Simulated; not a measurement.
# Quasiparticle gap of SiS2 (1T monolayer)

How far does one-shot GW move the PBE gap of SiS2 (1T monolayer)?

Program: an electronic-structure code. Level of theory: PBE, then G0W0 on it, plane waves, PAW. Results are calculated unless marked as measured.

### Step 1. The structure

The cell holds 3 atoms: 1 Si and 2 S. Its edges and angles: a = 3.301 Å, b = 3.301 Å, c = 28.500 Å, α = 90.0°, β = 90.0°, γ = 120.0°. Vacuum lies along c.

The structure was relaxed with PBE. The runs that relaxed it are not among those shown. The Coulomb interaction is cut off across the vacuum.

### Step 2. Bands along the symmetry lines

Levels along a band path and on the mesh show where this functional puts the band edges.

This step: DFT, PBE, plane waves, PAW; PAW set soft_1.

The input, input.yaml:

```yaml
crystal:
  lattice:
    - [3.3007335423, 0.0, 0.0]
    - [-1.6503667711, 2.8585190987, 0.0]
    - [0.0, 0.0, 28.5]
  atoms:
    - { symbol: Si, position: [0.0, 0.0, 0.5] }
    - { symbol: S, position: [0.3333333333, 0.6666666667, 0.5464422457] }
    - { symbol: S, position: [0.6666666667, 0.3333333333, 0.4535577543] }
  periodic: [true, true, false]
kpoints:
  mp_grid: { grid: [6, 6, 1] }
  band_path:
    path:
      - [0, 0, 0]
      - [0.5, 0, 0]
      - [0.3333333333333, 0.3333333333333, 0]
      - [0, 0, 0]
    npoints: 10
hamiltonian:
  xc: pbe
  pseudopotentials: { kind: paw, paw: { folder: soft_1 } }
scf:
  occupations: { method: fermi_dirac, width: 0.02 }
  n_extra_bands: 5
output:
  eigenvalues: true
  write_density: true
  write_potential: true
  elf: true
  volumetric_format: npy
```

Started as:

```console
$ dft run input.yaml --threads 4 --pin off --max-ram 17510MiB --backend cpu --events-out ev --progress --plain --runs-dir out
```

Numbers of over 12 decimals in the logs are rounded to 6 here.

Output:

```text
scf.n_extra_bands = 5 over 8 filled bands (N_el = 16.0): the run solves 13 bands
Engine: dft, aarch64-unknown-linux-gnu
Pseudopotentials: kind: paw
Pseudopotential: Si, paw, valence charge 4, recommended cutoff 420 eV (normal), soft_1/Si.paw
Pseudopotential: S, paw, valence charge 6, recommended cutoff 420 eV (normal), soft_1/S.paw
Functional definition: PBE
  parameter kappa = 0.804
  parameter beta = 0.066725
  exchange = pbe_x(kappa = kappa, mu = beta*pi^2/3)
  correlation = pbe_c(beta = beta)
Crystal: 3 atoms, lattice volume = 268.903 Å³
Basis set: ecut = 420 eV, 5363 PW (Γ)
Bands: 13, of which v1, the nominal top of the filled ones, is band 8 counted from 1 (7 counted from 0)
Symmetry: 12 space group operations
Space group: P-3m1 (ITA 164), of the structure as read, at distance tolerance 6.5e-5 Å
k-points: 7 of 36
Non-local potential: Si, projectors of the file, l = 0: 2, l = 1: 2, l = 2: 1
Non-local potential: S, projectors of the file, l = 0: 2, l = 1: 2, l = 2: 1
PAW form: soft (Blöchl's): semilocal exchange-correlation on the pseudo side does not see the compensation charge
PAW one-centre angular grid: Si, 110 points (default); XC on 64 Gauss nodes
PAW one-centre angular grid: S, 110 points (default); XC on 64 Gauss nodes
Initial density: superposition of atomic densities (neutral atoms: chi_scale 0, normalization atom)
Initial wavefunctions: pseudopotential atomic-orbital guess
Functional: x = pbe(κ = 0.804, μ = 0.219515), c = pbe(β = 0.066725)
SCF iter   1: F=—  HF=-2441.861257 eV  |F-HF|=—  |Δ(HF+E_count)|=         —  Δρ=1.96e-2  dr2=1.02e0  ethr=3.10e-3  ⟨swp⟩=17.6  Hψ=1291  notcnv=0
preconditioner: auto → none  [insulator: Δε(μ)=1.757 eV  Ē_g=11.423 eV  σ=0.020 eV  W_gap=1.00  n_scr=14 (ndim 8)  ℏωp=9.1 eV  f_vac=0.754  D(μ)=0.00/eV (n_scr^D=0)  ε∞_Penn≈1.6]
SCF iter   2: F=—  HF=-2441.591502 eV  |F-HF|=—  |Δ(HF+E_count)|=   2.70e-1  Δρ=8.12e-3  dr2=9.59e-2  ethr=3.10e-3  ⟨swp⟩=3.4  Hψ=250  notcnv=0  defer=7
SCF iter   3: F=—  HF=-2441.585306 eV  |F-HF|=—  |Δ(HF+E_count)|=   6.20e-3  Δρ=2.86e-3  dr2=1.48e-2  ethr=6.00e-4  ⟨swp⟩=2.7  Hψ=148  notcnv=0  defer=7
SCF iter   4: F=—  HF=-2441.586643 eV  |F-HF|=—  |Δ(HF+E_count)|=   1.34e-3  Δρ=7.87e-4  dr2=7.32e-3  ethr=9.24e-5  ⟨swp⟩=4.1  Hψ=235  notcnv=0  defer=7
SCF iter   5: F=—  HF=-2441.584892 eV  |F-HF|=—  |Δ(HF+E_count)|=   1.75e-3  Δρ=2.40e-4  dr2=1.58e-4  ethr=4.57e-5  ⟨swp⟩=3.6  Hψ=181  notcnv=0  defer=8
SCF iter   6: F=—  HF=-2441.584939 eV  |F-HF|=—  |Δ(HF+E_count)|=   4.70e-5  Δρ=1.88e-4  dr2=2.15e-4  ethr=9.89e-7  ⟨swp⟩=4.0  Hψ=221  notcnv=0  defer=7
SCF iter   7: F=—  HF=-2441.584884 eV  |F-HF|=—  |Δ(HF+E_count)|=   5.42e-5  Δρ=2.52e-5  dr2=3.40e-6  ethr=9.89e-7  ⟨swp⟩=2.4  Hψ=131  notcnv=0  defer=7
SCF iter   8: F=—  HF=-2441.584895 eV  |F-HF|=—  |Δ(HF+E_count)|=   1.07e-5  Δρ=2.97e-6  dr2=2.00e-8  ethr=6.25e-10  ⟨swp⟩=13.6  Hψ=749  notcnv=0
SCF iter   9: F=-2441.584895 eV  HF=-2441.584895 eV  |F-HF|=1.26e-9  |Δ(HF+E_count)|=   3.42e-9  Δρ=1.17e-6  dr2=2.69e-9  ethr=1.25e-10  ⟨swp⟩=1.1  Hψ=297  notcnv=0
SCF 1 converged in 9 iterations: F = -2441.584895 eV  dr2 = 2.69e-9
  greatest PAW one-centre occupation: 0.864 electrons in one spin orbital (limit 2), on the S atom at site 2 (counted from 0), in its partial waves of l = 0
NSCF: frozen V_eff on 31 k-points
WARN: The output density's exchange-correlation potential varies sharply where the density is thin. Do not read a vacuum level from v_tot or v_xc, or from such a field of the output density. On a cell that repeats whose density bears no net charge and no dipole along the vacuum's axis use v_es (v_loc + v_h of the components); under efield.dipole_correction with no amplitude use v_es + v_field, which holds any externa [...]
SCF converged after 9 iterations
Free energy (F): -2441.584895 eV
Harris-Foulkes:  -2441.584895 eV  (|F-HF|=1.26e-9)
Internal energy: -2441.584895 eV  (E = F + TS)
E sigma→0 (E₀):  -2441.584895 eV
Fermi energy:    -5.770805 eV
--- Per-component energies (eV) ---
  E_band       = -191.031802
  E_kinetic    = 256.317364
  E_local      = -14108.841437  (includes V_loc(G=0)·N_el)
  E_nonlocal   = 89.386040
  E_hartree    = 6903.871991
  E_xc         = -235.296499
  E_vxc        = -214.717198  (∫ρ·V_xc dr)
  E_paw        = -1728.480606  (= ΣΔE_a)
  E_vpaw       = -20.920392  (= ΣTr[D̂ρ^β])
  E_aug_tail   = 0.000032  (compensation charges beyond the density's cutoff)
  E_ewald      = 6381.458220
  E_smearing   = -0.000000  (= −TS)
  E_closure    = 0.000000  (closes the sum)
  Σ components = -2441.584895   (vs F -2441.584895, Δ=0.00e0)
--- Band table (eV; the first three rows and the last of 7) ---
  k-point 0: bands = [... 4 lower, -6.9061, -6.9061, -6.8500, -6.8500, -2.6393, -1.9370 (-1.9369°), -1.2748, -1.2748, ... 1 higher]
  k-point 1: bands = [... 4 lower, -8.0674, -7.9896, -7.4172, -6.4806, -2.8123, -1.0312 (-1.0312°), -0.5323 (-0.5323°), -0.2578, ... 1 higher]
  k-point 2: bands = [... 4 lower, -9.3245, -9.0593, -7.2938, -6.8425, -4.3634, -1.1404, -0.7458, 0.4031, ... 1 higher]
  k-point 6: bands = [... 4 lower, -11.2480, -10.7697, -7.4927, -7.4927, -3.3116, 0.0811, 0.0811, 1.3747, ... 1 higher]
  ° read free of the cell's end (the report's vacuum.weakly_bound_levels)
```

Wall time 1.6 s (4 threads of Arm Neoverse V1, shared host); peak memory 0.43 GiB.

Numbers from this step:

| Property | Result |
| --- | --- |
| filled bands | 8 |
| gap | 1.394 eV |
| valence top at | k = (0.150, 0.000, 0.000) |
| conduction bottom at | M |
| least direct gap | 1.984 eV |
| cell height | 28.5 Å |
| thickness between outer atoms | 2.647 Å |
| ionisation potential (top face) | 6.469 eV |
| electron affinity (top face) | 5.075 eV |

Over mesh and path the gap is 1.394 eV, from k = (0.150, 0.000, 0.000) to k = (0.500, 0.000, 0.000). The least direct gap found is 1.984 eV, at k = (0.500, 0.000, 0.000). On the 6×6×1 mesh alone the same run gives 1.406 eV, so that mesh misses an edge of PBE: 1.406 − 1.394 = +0.012 eV. The program's warnings for this run: xc potential rough in thin density.

Electronic bands along the path, in eV, zero at the top of the highest nominally filled band; v1 is the highest filled band, c1 the lowest empty one:

```csv
point,v4,v3,v2,v1,c1,c2,c3,c4
Γ,-0.44,-0.44,-0.38,-0.38,3.83,4.53,5.19,5.19
halfway,-2.46,-2.16,-0.85,-0.17,2.84,5.56,6.16,6.54
M,-2.95,-2.51,-1.02,-0.59,1.39,5.13,5.39,6.57
halfway,-4.22,-2.99,-1.23,-0.83,2.74,5.96,6.50,6.54
K,-4.78,-4.30,-1.02,-1.02,3.16,6.55,6.55,7.84
halfway,-3.71,-1.69,-1.37,-0.51,3.66,5.59,6.40,6.85
Γ,-0.44,-0.44,-0.38,-0.38,3.83,4.53,5.19,5.19
```

ELF in the ca plane at fractional y = 0.000, with atoms of Si within 0.2 Å of it. It is the smooth field of the valence electrons, not physical close to the nuclei.

Ten even steps from '0' (0.00) to '9' (0.77), each cell a mean:
```
00000000000000000001255334531000000000000000
00000000000000000123578557864210000000000000
00000000000000002467888657888753100000000000
00000000000000024799997435899986310000000000
00000000000000025899996325899996310000000000
00000000000000013689997546899874200000000000
00000000000000001245788658876431000000000000
00000000000000000011366446742100000000000000
00000000000000000000243443431000000000000000
```
Columns run along c (16.0 Å, from fractional 0.20 to 0.76 of the cell), rows up along a (3.3 Å). Atoms in or near the plane, at fractional coordinates: Si at (0.50, 0.00).

Electrostatic potential energy in the ca plane at fractional y = 0.000, with atoms of Si within 0.2 Å of it. With pseudopotentials it is smooth inside the atoms' cores, unlike the true potential.

Ten even steps from '0' (-29 eV) to '9' (0 eV), each cell a mean:
```
99999999999999999999850010378999999999999999
99999999999999999999873001578999999999999999
99999999999999999998776556778899999999999999
99999999999999999987667887766899999999999999
99999999999999999987667888766799999999999999
99999999999999999987777777777899999999999999
99999999999999999998875224678999999999999999
99999999999999999999861000478999999999999999
99999999999999999999850240278999999999999999
```
Columns run along c (16.0 Å, from fractional 0.20 to 0.76 of the cell; values clipped at the 3rd and 97th percentile), rows up along a (3.3 Å). Atoms in or near the plane, at fractional coordinates: Si at (0.50, 0.00).

### Step 3. One-shot GW

G0W0 replaces the xc potential by a self-energy built once from the orbitals of the start. Levels are corrected in the window of bands that the input names, at points of the mesh.

This step: G0W0 on PBE, plane waves, PAW; PAW set soft_1.

input.yaml, the sections that differ from step 2:

```yaml
kpoints:
  mp_grid: { grid: [6, 6, 1] }
scf:
  occupations: { method: fixed }
  convergence: { dr2_threshold: 1.0e-10 }
gw:
  n_empty_bands: 521
  ecut_chi: 90.0
  qp_bands: [v2, c2]
  qp_kpoints: band_edges
  screening: { model: contour_deformation }
# crystal, hamiltonian: as in step 2
# output: removed
```

Output:

```text
[...]
Crystal: 3 atoms, lattice volume = 268.903 Å³
Basis set: ecut = 420 eV, 5363 PW (Γ)
Bands: 12, of which v1, the nominal top of the filled ones, is band 8 counted from 1 (7 counted from 0)
Symmetry: 12 space group operations
[...]
k-points: 7 of 36
[...]
SCF iter   1: F=—  HF=-2441.861221 eV  |F-HF|=—  |Δ(HF+E_count)|=         —  Δρ=1.96e-2  dr2=1.02e0  ethr=3.10e-3  ⟨swp⟩=9.4  Hψ=748  notcnv=0  defer=12
[...]
SCF iter  10: F=-2441.584895 eV  HF=-2441.584895 eV  |F-HF|=1.91e-11  |Δ(HF+E_count)|=   6.25e-9  Δρ=9.89e-8  dr2=3.74e-11  ethr=1.00e-12  ⟨swp⟩=15.9  Hψ=966  notcnv=0
SCF 1 converged in 10 iterations: F = -2441.584895 eV  dr2 = 3.74e-11
[...]
NSCF: frozen V_eff on 7 k-points
G₀W₀ screening: q 1/7
[... further progress lines ...]
SCF converged after 10 iterations
Free energy (F): -2441.584895 eV
[...]
Internal energy: -2441.584895 eV  (E = F + TS)
E sigma→0 (E₀):  -2441.584895 eV
Fermi energy:    -6.480594 eV
[...]
--- Band table (eV; the first three rows and the last of 7) ---
  k-point 0: bands = [... 4 lower, -6.9062, -6.9062, -6.8500, -6.8500, -2.6393, -1.9370, -1.2749, -1.2749]
  k-point 1: bands = [... 4 lower, -8.0674, -7.9896, -7.4172, -6.4806, -2.8124, -1.0312 (-1.0312°), -0.5324, -0.2578]
  k-point 2: bands = [... 4 lower, -9.3246, -9.0593, -7.2938, -6.8425, -4.3635, -1.1404, -0.7458, 0.4030]
  k-point 6: bands = [... 4 lower, -11.2480, -10.7698, -7.4927, -7.4927, -3.3116, 0.0811, 0.0811, 1.3746]
  ° read free of the cell's end (the report's vacuum.weakly_bound_levels)
--- G₀W₀: contour deformation, 6 samples at zero and on the imaginary axis and 2 off it, 36 q-points, 521 empty bands' worth ---
  eigenvalues of the whole cell's RPA ε∞ on this k-mesh (on a slab, of 1 + 4πα/V) = 1.1539, 2.4360, 2.4360; static W/v taken at q = 0 is 0.592238
  bands read: the sum over 529 bands ends inside a degenerate multiplet in 2 slots, whose members it reads at an even weight; the widest, k=0: bands 529 to 530 (counted from 1) at 1/2 each
  gw.qp_kpoints: band_edges: 6 of 7 stored k-points solved, in 1 pass; an edge of the gap read off the rows below is read off those points alone
    valence top: of the k-points left out ik 5 came nearest to being solved in a further pass, in band 8 (counted from 1, as in the quasiparticle table): it holds the edge there only if its correction is more favourable than any solved in that band by at least 0.616 eV; those differ by 0.148 eV
    conduction bottom: of the k-points left out ik 5 came nearest to being solved in a further pass, in band 9 (counted from 1, as in the quasiparticle table): it holds the edge there only if its correction is more favourable than any solved in that band by at least 1.513 eV; those differ by 0.140 eV
    ik  band        ε_KS         Σx   Σc(E_QP)       V_xc       Z   E_QP_lin       E_QP  E_QP is
     0     7     -6.8500   -18.3713     1.7418   -15.8429  0.7599    -7.6470    -7.6365  root
     0     8     -6.8500   -18.3713     1.7418   -15.8429  0.7599    -7.6470    -7.6365  root
     0     9     -2.6393    -9.9668    -3.8537   -14.6771  0.7833    -1.7714    -1.7827  root
     0    10     -1.9370    -8.5530    -4.1596   -13.5476  0.7823    -1.0907    -1.1020  root
     1     7     -7.4172   -17.5568     2.2741   -14.3340  0.7477    -8.3882    -8.3659  root
     1     8     -6.4806   -18.3443     1.6114   -16.0019  0.7589    -7.2203    -7.2116  root
     1     9     -2.8124    -9.5221    -3.9082   -14.3018  0.7667    -1.9268    -1.9410  root
     1    10     -1.0312    -7.1655    -3.7451   -11.6387  0.7950    -0.2949    -0.3031  root
     2     7     -7.2938   -17.8434     2.1805   -14.7561  0.7477    -8.2199    -8.2007  root
     2     8     -6.8425   -18.1601     1.7337   -15.6712  0.7548    -7.6080    -7.5976  root
     2     9     -4.3635    -9.1730    -3.4535   -13.4098  0.7777    -3.5712    -3.5803  root
     2    10     -1.1404    -6.3685    -3.9704   -11.0627  0.7933    -0.4074    -0.4166  root
     3     7     -7.4885   -17.6519     2.1817   -14.5769  0.7448    -8.4023    -8.3817  root
     3     8     -7.0587   -18.1108     1.8167   -15.5254  0.7523    -7.8396    -7.8274  root
     3     9     -5.0749    -9.0868    -3.2623   -13.0980  0.7810    -4.3188    -4.3260  root
     3    10     -1.3364    -7.4369    -4.1733   -12.3958  0.7698    -0.5471    -0.5508  root
     4     7     -7.8374   -17.4443     1.9619   -14.6860  0.7436    -8.6483    -8.6338  root
     4     8     -6.9782   -17.8580     2.0294   -14.9498  0.7530    -7.8726    -7.8569  root
     4     9     -2.8139   -10.3338    -3.8258   -15.0482  0.7586    -1.9090    -1.9254  root
     4    10     -0.8770    -7.4178    -4.3394   -12.5886  0.7693    -0.0327    -0.0457  root
     6     7     -7.4927   -17.8392     2.1645   -14.8076  0.7434    -8.3788    -8.3598  root
     6     8     -7.4927   -17.8392     2.1645   -14.8076  0.7434    -8.3788    -8.3598  root
     6     9     -3.3116    -9.3770    -3.6356   -13.8588  0.7672    -2.4521    -2.4656  root
     6    10      0.0811    -7.0796    -4.2682   -12.1756  0.7744     0.9223     0.9090  root
```

The job ended after 2.4 min (4 threads; peak memory 2.8 GiB; 9.5 min of CPU time).

Numbers from this step:

```
bands summed                                    : 529
plane waves in the screening matrix             : 555
q-points in the mesh                            : 36
G0W0 gap over the corrected points              : 2.886 eV
k of the valence top                            : 0, 0.1667, 0
k of the conduction bottom                      : 0, -0.5, 0
starting gap on the mesh                        : 1.406 eV
Z at the valence top                            : 0.7589
Z at the conduction bottom                      : 0.7810
least direct G0W0 gap over the corrected points : 3.501 eV
```

Over 6 of 7 irreducible mesh points the G0W0 gap is 2.886 eV, from k = (0.000, 0.167, 0.000) to k = (0.000, -0.500, 0.000). The PBE gap of this run on the mesh is 1.406 eV. The two states that bound the G0W0 gap lie that far apart at the start, so the correction of the gap is 2.886 − 1.406 = +1.480 eV.

Labels follow the order of the start: v1 is the top filled band, c1 the lowest empty one; levels that stay degenerate share a row, the window can cut a multiplet, doubted levels are not marked in this list, bands outside the window were not corrected, and the list may be a part of the corrected levels. The levels before and after the correction (eV, zero at the valence-band top of each column):

```csv
,conduction bottom,valence top
Kohn-Sham,1.41,0.00
G0W0,2.89,0.00
```

```csv
,level,occupation,energy (eV)
Kohn-Sham,(0 0.167 0) v2,2,-0.937
Kohn-Sham,(0 0.167 0) v1,2,0.000
Kohn-Sham,(0 0.167 0) c1,0,3.668
Kohn-Sham,(0 0.167 0) c2,0,5.449
Kohn-Sham,(0 -0.5 0) v2,2,-1.008
Kohn-Sham,(0 -0.5 0) v1,2,-0.578
Kohn-Sham,(0 -0.5 0) c1,0,1.406
Kohn-Sham,(0 -0.5 0) c2,0,5.144
G0W0,(0 0.167 0) v2,2,-1.154
G0W0,(0 0.167 0) v1,2,0.000
G0W0,(0 0.167 0) c1,0,5.271
G0W0,(0 0.167 0) c2,0,6.908
G0W0,(0 -0.5 0) v2,2,-1.170
G0W0,(0 -0.5 0) v1,2,-0.616
G0W0,(0 -0.5 0) c1,0,2.886
G0W0,(0 -0.5 0) c2,0,6.661
```

The parts of the quasiparticle energy for the two states that bound the G0W0 gap, in eV on the run's own scale (QP = start + Σx + Σc − Vxc, with Σc at the quasiparticle energy):

```csv
edge,k,band,start,Σx,Σc,Vxc,Z,QP
valence top,"(0.000, 0.167, 0.000)",8,−6.481,−18.344,1.611,−16.002,0.759,−7.212
conduction bottom,"(0.000, -0.500, 0.000)",9,−5.075,−9.087,−3.262,−13.098,0.781,−4.326
```

(Continued in part 2 of 2.)

[Paths, hosts, dates, memory and timing lines, banners, echoed tables and standing remarks are left out of the program output.]

[Logs are printed without paths, hosts, clocks, repeated set-up lines and the standing remarks that a program may print on its own settings, such as how far it seeks lower states.]

[Runs of the session that timed out or met a known fault of the program may be left out.]

[Cells called generated may have been cut or substituted from an entry of the Crystallography Open Database or the Materials Project.]

[Hosts, paths, dates, database ids (printed as entryN), source tags and the programs' standing remarks are cut or masked in the printed files.]
